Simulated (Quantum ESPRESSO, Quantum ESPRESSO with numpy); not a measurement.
# Carriers in AlN (2H polytype, cell built by hand), part 2 of 2

Wanted: the gap, valleys, effective masses and constant-relaxation-time transport of AlN (2H polytype, cell built by hand).

Quantum ESPRESSO 7.5; DFT PBEsol, scalar-relativistic, plane waves, GBRV ultrasoft pseudopotentials.

So far. Step 6 (Bands along a path): The path shows a direct gap of 4.08 eV (valence top at Γ, conduction bottom at Γ). Step 9 (Curvature at the band edges): The refined gap is 4.076 eV, within a few meV of the value on the ground-state mesh.

### 10. Transport from the interpolated bands

Boltzmann transport with one relaxation time: doping only moves the chemical potential, and τ drops out of the Seebeck and Hall coefficients.

This step: DFT PBEsol, scalar-relativistic, plane waves, GBRV ultrasoft pseudopotentials (Quantum ESPRESSO with numpy post-processing).

Numbers from this step:

* hole density-of-states mass at 300 K: 1.7 m_e, all valleys
* electron density-of-states mass at 300 K: 0.305 m_e, all valleys; rough where light
* gap used: 4.076 eV

Rigid bands, constant relaxation time; rows that the mesh does not resolve are left out; y agrees with x. Transport, by row, the first 40 of 47 rows:

```tsv
T (K)	doping (cm^-3, + holes)	mu - E_VBM (eV)	S x (uV/K)	S z (uV/K)	sigma/tau x (1/(Ω m s))	sigma/tau z (1/(Ω m s))	kappa_e/tau x (W/(m K s))	kappa_e/tau z (W/(m K s))	S² sigma/tau x (W/(m K² s))	S² sigma/tau z (W/(m K² s))	R_H, B along z (cm³/C)	Lorenz number (1e-8 V²/K²)	conductivity mass (m_e)	minority/majority carriers	mean S with tau ~ 1/DOS (uV/K)
300	-1.00e21	4.862	-34.5	-46.7	5.56e19	7.56e19	4.29e14	5.66e14	6.62e10	1.65e11	-0.00622	2.54	0.453	1.20e-83	16.6
300	-3.00e20	4.552	-21.7	-22.9	2.13e19	2.26e19	1.53e14	1.66e14	1.01e10	1.19e10	-0.0208	2.42	0.389	6.30e-78	-11.9
300	-1.00e20	4.318	-43.3	-43.8	8.08e18	8.47e18	5.68e13	5.92e13	1.52e10	1.63e10	-0.0624	2.34	0.343	1.60e-73	-25.5
300	-3.00e19	4.184	-89.9	-91.2	2.61e18	2.66e18	1.70e13	1.74e13	2.11e10	2.21e10	-0.207	2.17	0.322	9.70e-71	-61.5
300	-3.00e18	4.073	-250.1	-249.7	2.69e17	2.74e17	1.54e12	1.57e12	1.68e10	1.71e10	-2.09	1.91	0.312	6.90e-68	-211.2
300	-1.00e18	4.041	-341	-340.7	8.99e16	9.16e16	5.04e11	5.15e11	1.05e10	1.06e10	-6.27	1.87	0.312	7.30e-67	-300.3
300	-1.00e17	3.979	-537.7	-537.5	9.00e15	9.17e15	5.01e10	5.11e10	2.60e9	2.65e9	-62.7	1.86	0.311	7.90e-65	-496.1
300	1.00e17	0.1634	778.2	738	7.82e14	6.92e15	4.97e9	3.19e10	4.74e8	3.77e9	62.9	1.64	0.996	8.00e-65	694.8
300	1.00e18	0.1037	579.9	539.7	7.82e15	6.91e16	4.98e10	3.19e11	2.63e9	2.01e10	6.29	1.64	0.997	7.90e-67	496.6
300	3.00e18	0.075	485.5	445.4	2.35e16	2.07e17	1.50e11	9.56e11	5.54e9	4.10e10	2.1	1.65	0.999	8.70e-68	402.3
300	1.00e19	0.0428	382.8	342.8	7.84e16	6.83e17	5.02e11	3.19e12	1.15e10	8.02e10	0.628	1.66	1.01	7.50e-69	300
300	3.00e19	0.0115	291.1	251.2	2.37e17	1.99e18	1.53e12	9.54e12	2.00e10	1.26e11	0.209	1.7	1.03	7.40e-70	209.4
300	1.00e20	-0.0297	196.8	157.5	8.02e17	6.11e18	5.39e12	3.14e13	3.11e10	1.52e11	0.0625	1.82	1.1	4.50e-71	119
300	3.00e20	-0.0835	126.6	87.1	2.46e18	1.52e19	1.83e13	8.87e13	3.95e10	1.15e11	0.0207	2.08	1.26	1.90e-72	53.6
300	1.00e21	-0.177	93.3	42.5	8.67e18	3.25e19	7.33e13	2.30e14	7.55e10	5.86e10	0.00678	2.52	1.7	1.50e-74	-2.4
600	-1.00e21	4.841	-64.2	-80.6	5.52e19	7.40e19	9.17e14	1.18e15	2.27e11	4.82e11	-0.00624	2.72	0.458	4.00e-42	40.9
600	-3.00e20	4.544	-46	-49.2	2.10e19	2.26e19	3.11e14	3.50e14	4.46e10	5.47e10	-0.0209	2.5	0.392	4.20e-39	-16.9
600	-1.00e20	4.308	-83.5	-85.3	7.94e18	8.32e18	1.05e14	1.10e14	5.53e10	6.06e10	-0.0626	2.2	0.349	1.20e-36	-52.7
600	-3.00e19	4.163	-155	-157.1	2.53e18	2.61e18	3.02e13	3.15e13	6.09e10	6.44e10	-0.208	1.99	0.33	6.60e-35	-115.4
600	-1.00e19	4.079	-238	-239.7	8.62e17	8.82e17	9.73e12	1.02e13	4.88e10	5.07e10	-0.625	1.9	0.325	1.00e-33	-194.5
600	-3.00e18	4.007	-337.3	-338.8	2.60e17	2.66e17	2.87e12	3.00e12	2.96e10	3.05e10	-2.08	1.85	0.322	1.40e-32	-292.2
600	-1.00e18	3.947	-430.6	-432.1	8.69e16	8.89e16	9.53e11	9.94e11	1.61e10	1.66e10	-6.25	1.84	0.322	1.30e-31	-385.1
600	-1.00e17	3.827	-628.4	-629.9	8.70e15	8.89e15	9.51e10	9.92e10	3.44e9	3.53e9	-62.6	1.83	0.322	1.30e-29	-582.7
600	1.00e17	0.3889	912.9	834.2	8.45e14	4.75e15	1.48e10	4.60e10	7.04e8	3.31e9	69.1	1.95	1.31	1.30e-29	783.5
600	1.00e18	0.2698	714.5	635.9	8.45e15	4.75e16	1.48e11	4.60e11	4.31e9	1.92e10	6.91	1.95	1.31	1.30e-31	585.2
600	3.00e18	0.2128	620	541.3	2.54e16	1.42e17	4.44e11	1.38e12	9.75e9	4.17e10	2.3	1.96	1.31	1.50e-32	490.6
600	1.00e19	0.15	516.9	438.1	8.46e16	4.72e17	1.48e12	4.59e12	2.26e10	9.06e10	0.692	1.96	1.32	1.30e-33	387.3
600	3.00e19	0.0915	423.8	344.8	2.54e17	1.40e18	4.46e12	1.37e13	4.57e10	1.66e11	0.231	1.98	1.33	1.40e-34	294
600	1.00e20	0.0236	325.7	246	8.54e17	4.43e18	1.51e13	4.54e13	9.06e10	2.68e11	0.07	2.05	1.38	1.10e-35	194.6
600	3.00e20	-0.0477	245.9	164.6	2.61e18	1.17e19	4.62e13	1.32e14	1.58e11	3.18e11	0.024	2.21	1.5	9.50e-37	110.9
600	1.00e21	-0.148	180.2	101.2	9.21e18	2.85e19	1.53e14	3.90e14	2.99e11	2.92e11	0.00792	2.47	1.8	4.10e-38	38.2
900	-1.00e21	4.81	-91.2	-107.6	5.43e19	7.21e19	1.43e15	1.78e15	4.52e11	8.34e11	-0.00629	2.85	0.468	4.90e-28	39.4
900	-3.00e20	4.524	-77.6	-87.7	2.06e19	2.26e19	5.02e14	6.10e14	1.24e11	1.74e11	-0.021	2.82	0.398	6.40e-26	-22.6
900	-1.00e20	4.29	-120.6	-124.7	7.74e18	8.16e18	1.53e14	1.71e14	1.13e11	1.27e11	-0.0629	2.24	0.358	4.00e-24	-77.8
900	-3.00e19	4.128	-202.2	-205.6	2.45e18	2.54e18	4.36e13	4.73e13	1.00e11	1.08e11	-0.209	2.01	0.341	1.10e-22	-155.8
900	-1.00e19	4.021	-289.7	-292.8	8.30e17	8.58e17	1.42e13	1.53e13	6.97e10	7.36e10	-0.627	1.93	0.336	1.30e-21	-241.4
900	-3.00e18	3.92	-390.9	-393.9	2.50e17	2.59e17	4.22e12	4.55e12	3.83e10	4.01e10	-2.09	1.9	0.334	1.60e-20	-341.8
900	-1.00e18	3.833	-484.8	-487.7	8.36e16	8.63e16	1.40e12	1.51e12	1.97e10	2.05e10	-6.27	1.89	0.333	1.40e-19	-435.4
900	-1.00e17	3.653	-682.9	-685.8	8.37e15	8.64e15	1.40e11	1.51e11	3.90e9	4.06e9	-62.7	1.89	0.333	1.50e-17	-633.4
900	1.00e17	0.6469	1009	911.5	9.20e14	3.38e15	2.37e10	5.99e10	9.37e8	2.81e9	77.7	2.28	1.62	1.50e-17	846.1
```

Mean of the diagonal. Seebeck coefficient against p-type doping:

```tsv
p-type doping (cm^-3)	300 K (μV/K)	600 K (μV/K)	900 K (μV/K)
1.0e17	765	887	976
1.0e18	566	688	778
3.0e18	472	594	684
1.0e19	370	491	580
3.0e19	278	398	486
1.0e20	184	299	385
3.0e20	113	219	298
1.0e21	76.4	154	216
```

The density of states by energy, zero at the valence-band maximum; read off at these points:

```tsv
energy (eV)	density of states (states/eV/cell)
-1.40	2.82
-1.20	3.81
-1.00	4.44
-0.86	5.11
-0.80	3.76
-0.60	2.49
-0.40	1.57
-0.20	0.563
0.00	0.0425
0.20	0
0.40	0
0.60	0
0.80	0
1.00	0
1.20	0
1.40	0
1.60	0
1.80	0
2.00	0
2.20	0
2.40	0
2.60	0
2.80	0
3.00	0
3.20	0
3.40	0
3.60	0
3.80	0
4.00	0
4.20	0.0175
4.40	0.0330
4.60	0.0485
4.80	0.152
5.00	0.467
5.20	0.825
5.40	1.33
```

Settings: bands on 18×18×8 points, 1206 star functions (5 a point), sums on 99×99×55; no shift of the gap.

The thermal density-of-states mass of electrons, 0.30 mₑ, agrees with 0.29 mₑ from the curvature and the valley count.

### 11. Summary of results

```yaml
gap: 4.076 eV, direct
valence_band_maximum: Γ
conduction_band_minimum: Γ
electron_masses_m: 0.287, 0.299, 0.299
hole_masses_m: 0.241, 4.44, 4.44
seebeck_coefficient_at_300_k_p_type_1e19_cm_minus3_x_y_z: 383, 383, 343 µV/K
```

AlN (2H polytype, cell built by hand) has a direct gap of 4.08 eV at this level, from Γ to Γ, with conductivity masses of 0.29 mₑ (from the curvature) for electrons and 0.65 mₑ for holes. The conduction valley is nearly isotropic. At 1e20 cm⁻³ and 300 K the power factor over τ is larger for holes, by a factor of 4.6; equal relaxation times are assumed, which favours heavy bands. Between 1e17 and 1e18 cm⁻³ the Seebeck coefficient of holes falls by 198 µV/K, the (k/e) ln 10 = 198 µV/K a decade of a non-degenerate gas. Semilocal functionals usually give gaps that are too small, and light masses that are too light along with them. The cell was built by hand with ideal stacking and relaxed free-standing, without a substrate.

Measured cost of this study's runs, whether or not they are used above (Quantum ESPRESSO's pw.x, PBEsol, AlN, 4 atoms, cutoff 45 Ry), all on 4 MPI ranks of Intel Xeon at 2.70GHz, shared host:

| run | k-mesh | dense mesh | runs | wall time |
| --- | --- | --- | --- | --- |
| SCF | 6×6×4 | – | 1 | 3.5 s |
| cell relaxation | 9×9×4 | – | 1 | 18 s |
| SCF | 9×9×4 | – | 1 | 5.5 s |
| states at fixed density | 18×18×8 | 18×18×8 | 1 | 8.8 s |
| bands at fixed density | – | – | 4 | 2.4 to 10 s each |

Each time is that of one step. Some steps read the files of earlier runs, which need not all be listed here.

[Launcher and loader lines and one remark on files are left out of these logs.]

[Logs are printed without paths, hosts, clocks, repeated set-up lines and the standing remarks that a program may print on its own settings, such as how far it seeks lower states.]

[Hosts, paths, dates, database ids (printed as entryN), source tags and the programs' standing remarks are cut or masked in the printed files.]
